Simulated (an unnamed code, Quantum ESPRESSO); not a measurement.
## AlAs [001], zinc blende: uniaxial strain and lateral response

The c axis is held at a set length while the cell relaxes sideways. How do the lateral strain and the stress follow? The strained cell has c along the load; unstrained it is a = 4.0160 Å, b = 4.0160 Å, c = 5.6795 Å, α = 90.00°, β = 90.00°, γ = 90.00°, with 4 atoms.

Calculated with Quantum ESPRESSO 7.5, PBEsol, GBRV 1.5 ultrasoft potentials, cutoff 680 eV, Fermi–Dirac smearing 0.02 eV, k-mesh 7×7×5, no spin polarisation, no spin-orbit coupling.

Relaxed positions at 0 %:

```
atom       x       y       z
  As  0.5000  0.0000  0.7500
  As  0.0000  0.5000  0.2500
  Al  0.0000  0.0000  0.0000
  Al  0.5000  0.5000  0.5000
```

| ε_c (%) | a (Å) | c (Å) | ε_a (%) | σ (GPa, tension positive) |
| --- | --- | --- | --- | --- |
| −3 | 4.0584 | 5.5091 | 1.056 | −1.95 |
| −1 | 4.0301 | 5.6227 | 0.351 | −0.66 |
| 0 | 4.0160 | 5.6795 | 0.000 | 0.03 |
| 1 | 4.0033 | 5.7363 | −0.317 | 0.78 |
| 2 | 3.9905 | 5.7931 | −0.635 | 1.56 |
| 3 | 3.9781 | 5.8499 | −0.943 | 2.36 |

**Question.** Fit both responses and give the free strain and the stress at −2 %, a row left out above.

Least squares with y = y0 + y1 ε + y2 ε² (ε in %) gives ε_a = 0.008 + (−0.3331) ε + (0.0055) ε² and σ = 0.04 + (0.719) ε + (0.019) ε² GPa. The linear terms put the ratio of free to applied strain at −0.333 and the Young modulus at 72 GPa.

At −2 % the free strain comes out as 0.696 %. The run itself gives 0.699 %, so the estimate misses by 0.003 %; the fitted rows themselves lie up to 0.008 % off the law.

The stress comes out as −1.32 GPa. The run itself gives −1.32 GPa, so the estimate misses by 0.00 GPa, a rounding's worth.

Along a cube axis ν = C12/(C11 + C12) and Y = (C11 − C12)(C11 + 2C12)/(C11 + C12), so C11 = Y(1 − ν)/[(1 + ν)(1 − 2ν)] = 108 GPa and C12 = 54 GPa.

The positive ε² term means that the crystal stiffens in tension.

The same fit over all rows at other levels or in other programs gives the strain ratio = −0.332 with PBEsol (unnamed code) and −0.333 with PBEsol (Quantum ESPRESSO, PseudoDojo).

Wall times in the study that this comes from, which may hold more runs than are used here (PBEsol, AlAs), on shared hosts:

| program | run | atoms | k-mesh | cutoff | hardware | runs | wall time |
| --- | --- | --- | --- | --- | --- | --- | --- |
| unnamed code | cell relaxation | 2 | 9×9×9 | 600 eV | 4 threads of Arm Neoverse V1 | 1 | 4.5 s |
| unnamed code | cell relaxation and bands | 4 | 7×7×5 | 600 eV | 4 threads of Arm Neoverse V1 | 7 | 13 to 16 s each |

[Logs are printed without paths, hosts, clocks, repeated set-up lines and the standing remarks that a program may print on its own settings, such as how far it seeks lower states.]
